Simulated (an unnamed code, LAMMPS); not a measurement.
# Aqueous H3O+ and HSO4-, 2.1 mol of acid per kg of water at 280 K (182 atoms): cost and accuracy of settings, part 2 of 2

One fixed geometry of aqueous H3O+ and HSO4-, 2.1 mol of acid per kg of water at 280 K (182 atoms) is solved on a ladder of settings. A setting counts as converged where the r.m.s. difference of forces stays under 1 % of the r.m.s. force.

unnamed code; Kohn-Sham DFT, PBE+D4, PAW (set soft_2), plane waves.

The cell: 64 O, 2 S and 116 H. The network of contacts between molecules at the start is that of the classical potential that made the cell. The density was typed from a rule of thumb and may lie off the real one at this temperature. Only the Γ point is sampled, in a cell whose shortest periodic width is 12 Å.

So far. Step 6 (Functional PBE0+D4): Forces differ from the reference by 375 meV/Å r.m.s., 56 % of their size; the pressure by -2.6 GPa and the gap by +2.7 eV. It took 3.9 min and 17 cycles; the reference's time can't be set against it, since the two runs asked for unlike analyses. Step 7 (Cutoff 350 eV): Forces differ from the reference by 9.5 meV/Å r.m.s., 1.4 % of their size, over a tolerance of 1 %; the energy by +39 meV/atom, the pressure by +0.069 GPa and the gap by -0.0096 eV.

### 10. Structure statistics

These statistics describe the geometry on which the runs were made.

Density 1.11 g/cm³, 9.869 Å³ an atom.

Pair distribution functions g(r), in bins of 0.2 Å:

| r (Å) | total | H-H | H-O | H-S | O-O | O-S | S-S |
| --- | --- | --- | --- | --- | --- | --- | --- |
| 0.90 | 2.86 | 0.00 | 6.40 | 0.00 | 0.00 | 0.00 | 0.00 |
| 1.10 | 2.17 | 0.00 | 4.86 | 0.00 | 0.00 | 0.00 | 0.00 |
| 1.30 | 0.02 | 0.00 | 0.00 | 0.00 | 0.00 | 2.96 | 0.00 |
| 1.50 | 0.32 | 0.18 | 0.29 | 0.00 | 0.00 | 15.80 | 0.00 |
| 1.70 | 1.61 | 2.33 | 1.46 | 0.00 | 0.00 | 2.12 | 0.00 |
| 1.90 | 0.48 | 0.17 | 0.92 | 0.00 | 0.00 | 0.00 | 0.00 |
| 2.10 | 0.58 | 0.92 | 0.43 | 1.50 | 0.00 | 0.00 | 0.00 |
| 2.30 | 0.68 | 1.39 | 0.15 | 0.00 | 0.44 | 0.00 | 0.00 |
| 2.50 | 0.71 | 1.22 | 0.24 | 0.46 | 0.78 | 0.00 | 0.00 |
| 2.70 | 0.94 | 0.87 | 0.50 | 2.50 | 2.67 | 0.00 | 0.00 |
| 2.90 | 0.87 | 0.66 | 0.83 | 2.25 | 1.62 | 0.00 | 0.00 |
| 3.10 | 0.96 | 0.70 | 1.29 | 0.63 | 0.65 | 0.00 | 0.00 |
| 3.30 | 1.17 | 0.86 | 1.58 | 0.27 | 0.87 | 0.00 | 0.00 |
| 3.50 | 1.15 | 1.09 | 1.25 | 0.51 | 1.02 | 2.29 | 0.00 |
| 3.70 | 1.08 | 1.02 | 1.15 | 1.33 | 0.90 | 3.22 | 0.00 |
| 3.90 | 1.14 | 1.33 | 1.08 | 1.02 | 0.80 | 1.12 | 0.00 |
| 4.10 | 1.05 | 1.18 | 0.92 | 1.10 | 1.06 | 1.65 | 0.00 |
| 4.30 | 1.03 | 1.02 | 1.00 | 2.01 | 1.07 | 1.21 | 0.00 |
| 4.50 | 1.04 | 1.04 | 0.96 | 0.62 | 1.36 | 1.12 | 0.00 |
| 4.70 | 0.98 | 0.99 | 0.97 | 0.69 | 1.04 | 0.24 | 16.00 |
| 4.90 | 1.00 | 1.04 | 0.94 | 1.16 | 1.08 | 0.70 | 0.00 |
| 5.10 | 1.03 | 1.02 | 1.07 | 0.60 | 0.94 | 0.63 | 0.00 |
| 5.30 | 0.91 | 0.84 | 0.98 | 0.88 | 0.90 | 0.81 | 0.00 |
| 5.50 | 0.96 | 0.92 | 0.99 | 0.72 | 0.98 | 0.73 | 0.00 |
| 5.70 | 0.94 | 0.92 | 0.93 | 1.13 | 0.88 | 2.23 | 0.00 |
| 5.90 | 0.98 | 0.95 | 1.03 | 1.59 | 0.87 | 0.96 | 0.00 |

Bonds by pair of elements; cutoffs follow the first minimum of g(r), held within bounds set by covalent radii, and pairs that aren't listed don't count as bonded:

| pair A-B | cutoff (Å) | bonds | mean length (Å) | spread (Å) | shortest (Å) | B about A | A about B |
| --- | --- | --- | --- | --- | --- | --- | --- |
| H-O | 1.21 | 116 | 0.999 | 0.005 | 0.963 | 1 | 1.81 |
| O-S | 2.02 | 8 | 1.47 | 0.07 | 1.39 | 0.125 | 4 |

How many atoms have how many bonded neighbours:

| element | mean | 1 | 2 | 3 | 4 |
| --- | --- | --- | --- | --- | --- |
| H | 1 | 116 | 0 | 0 | 0 |
| O | 1.94 | 6 | 56 | 2 | 0 |
| S | 4 | 0 | 0 | 0 | 2 |

Bond angles, per cent of each kind in bins of 5°:

| angle (°) | H-O-H | O-S-O |
| --- | --- | --- |
| 95–100 | 1.7 | 16.7 |
| 100–105 | 3.3 | 16.7 |
| 105–110 | 95.0 | 16.7 |
| 110–115 | 0.0 | 33.3 |
| 115–120 | 0.0 | 8.3 |
| 120–125 | 0.0 | 8.3 |

Bond angles (no mean is given where the spread exceeds 20°):

| angle | count | mean (°) | spread (°) |
| --- | --- | --- | --- |
| H-O-H | 60 | 109 | 2 |
| O-S-O | 12 | 109 | 7.2 |
| H-O-S | 2 | 102 | 0.9 |

Hydrogen bonds between water molecules (O–O under 3.5 Å, H–O···O angle under 30°):

| hydrogen bonds to other water | molecules |
| --- | --- |
| 0 | 0 |
| 1 | 2 |
| 2 | 9 |
| 3 | 16 |
| 4 | 23 |
| 5 | 4 |

Bond length by coordination (bonds to H left out):

| element | coordination | atoms | mean bond length (Å) |
| --- | --- | --- | --- |
| O | 1 | 6 | 1.44 |
| O | 2 | 2 | 1.59 |

By these cutoffs all H atoms have 1, 88 % of O atoms have 2 and all S atoms have 4 bonded neighbours. The H-O-H angle averages 109° with a spread of 2°. The 54 water molecules hold 3.33 hydrogen bonds each to other water on average, with a mean O–O distance of 2.85 Å.

The surroundings of O4, which bears the longest force, nearest first, numbered as they follow in the input and with coordinates relative to it.

| atom | x | y | z | distance (Å) | bonds | Löwdin charge (e) | Fx | Fy | Fz (eV/Å) |
| --- | --- | --- | --- | --- | --- | --- | --- | --- | --- |
| O4 | 0.00 | 0.00 | 0.00 | 0.00 | 1 | -0.73 | 4.21 | 0.97 | -2.63 |
| S2 | -1.06 | -0.39 | 0.80 | 1.39 | 4 | 2.56 | -3.88 | -2.58 | 1.43 |
| H161 | 0.58 | 1.20 | -0.77 | 1.55 | 1 | 0.39 | 0.84 | 0.32 | -0.76 |
| H12 | 1.65 | -0.14 | 0.94 | 1.90 | 1 | 0.42 | -0.77 | 0.24 | -0.04 |
| O3 | -1.86 | 0.71 | 1.25 | 2.35 | 1 | -0.73 | -0.95 | 1.29 | 0.59 |
| O5 | -0.70 | -1.32 | 1.84 | 2.37 | 1 | -0.73 | 0.25 | -0.26 | 0.29 |
| O1 | -2.03 | -1.28 | -0.10 | 2.41 | 2 | -0.66 | -0.93 | 1.69 | 0.36 |
| H6 | -1.41 | -1.88 | -0.52 | 2.41 | 1 | 0.41 | 0.87 | -2.10 | -1.25 |
| O159 | 1.30 | 1.70 | -1.27 | 2.49 | 2 | -0.70 | 0.48 | 0.46 | -0.82 |
| O7 | 2.23 | 0.08 | 1.70 | 2.80 | 2 | -0.65 | -0.87 | 0.39 | 0.66 |
| H160 | 1.39 | 1.31 | -2.19 | 2.90 | 1 | 0.39 | -0.11 | 0.22 | 1.36 |
| H109 | -2.36 | 1.72 | 0.04 | 2.92 | 1 | 0.37 | -0.67 | 0.92 | -0.27 |
| H59 | -1.58 | 1.59 | -1.88 | 2.92 | 1 | 0.38 | -0.63 | 0.09 | -1.14 |

The column of bonds counts only the pairs H-O within 1.21 Å, O-S within 2.02 Å; other neighbours, such as metal atoms beside each other in a compound, aren't counted, and periodic images can show an atom twice.

### 11. Summary of results

| Item | Value |
| --- | --- |
| free energy per atom | -219.6950 eV/atom |
| pressure | -0.917 GPa |
| r.m.s. force component | 0.6682 eV/Å |
| gap (highest filled to lowest empty level) | 4.155 eV |
| wall time of the 5 DFT runs | 6.7 min |

No finished run tests a higher cutoff or a denser k-mesh on its own, so convergence there is open. Of the numerical variants, cutoff 350 eV (1.4 %) and support functions low (1.9 %) lie over 1 %. Among the changes of functional, dispersion, potentials or spin set against this reference, functional PBE0+D4 moves the forces most, by 375 meV/Å r.m.s. (56 %). At 182 atoms the run with support functions low takes roughly 5.8 times the time of plane waves (whose run also made extra analyses, so the like-for-like ratio is larger), in 11 SCF cycles against 9. Differences between support functions and plane waves include what basis error the plane-wave run still has. The gap changes by +2.66 eV with PBE0 (besides, the parameters of the dispersion term change with the functional).

The highest filled and lowest empty levels differ by 4.16 eV (at Γ alone); a semilocal functional tends to put such gaps too low. In a disordered cell it changes from sample to sample and from frame to frame. By these cutoffs all H atoms have 1, 88 % of O atoms have 2 and all S atoms have 4 bonded neighbours. The 54 water molecules hold 3.33 hydrogen bonds each to other water on average, with a mean O–O distance of 2.85 Å.

**Limits.** The force components of 0.67 eV/Å r.m.s. reflect the temperature of the frame as well as the gap between the generating potential and DFT, above all in bond lengths inside molecules. The pressure of a single frame lacks the kinetic term.

Measured cost of this study's runs, whether or not they are used above (H58SO32, 182 atoms), on shared hosts:

| program | run | level | k-mesh | cutoff | hardware | wall time |
| --- | --- | --- | --- | --- | --- | --- |
| unnamed code | SCF and DOS | PBE+D4 | 1×1×1 | 420 eV | 4 threads of Intel Xeon 6975P-C (Granite Rapids) | 17 s |
| unnamed code | SCF and DOS | r2SCAN+D4 | 1×1×1 | 500 eV | 4 threads of Intel Xeon 6975P-C (Granite Rapids) | 36 s |
| unnamed code | SCF and DOS | PBE+D4, low-accuracy support functions | 1×1×1 | 420 eV | 4 threads of Intel Xeon 6975P-C (Granite Rapids) | 100 s |
| unnamed code | SCF and DOS | PBE0+D4 | 1×1×1 | 420 eV | 4 threads of Intel Xeon 6975P-C (Granite Rapids) | 3.9 min |
| unnamed code | SCF and DOS | PBE+D4 | 1×1×1 | 350 eV | 4 threads of Intel Xeon 6975P-C (Granite Rapids) | 14 s |

[Hosts, paths, dates, database ids (printed as entryN), source tags and the programs' standing remarks are cut or masked in the printed files.]
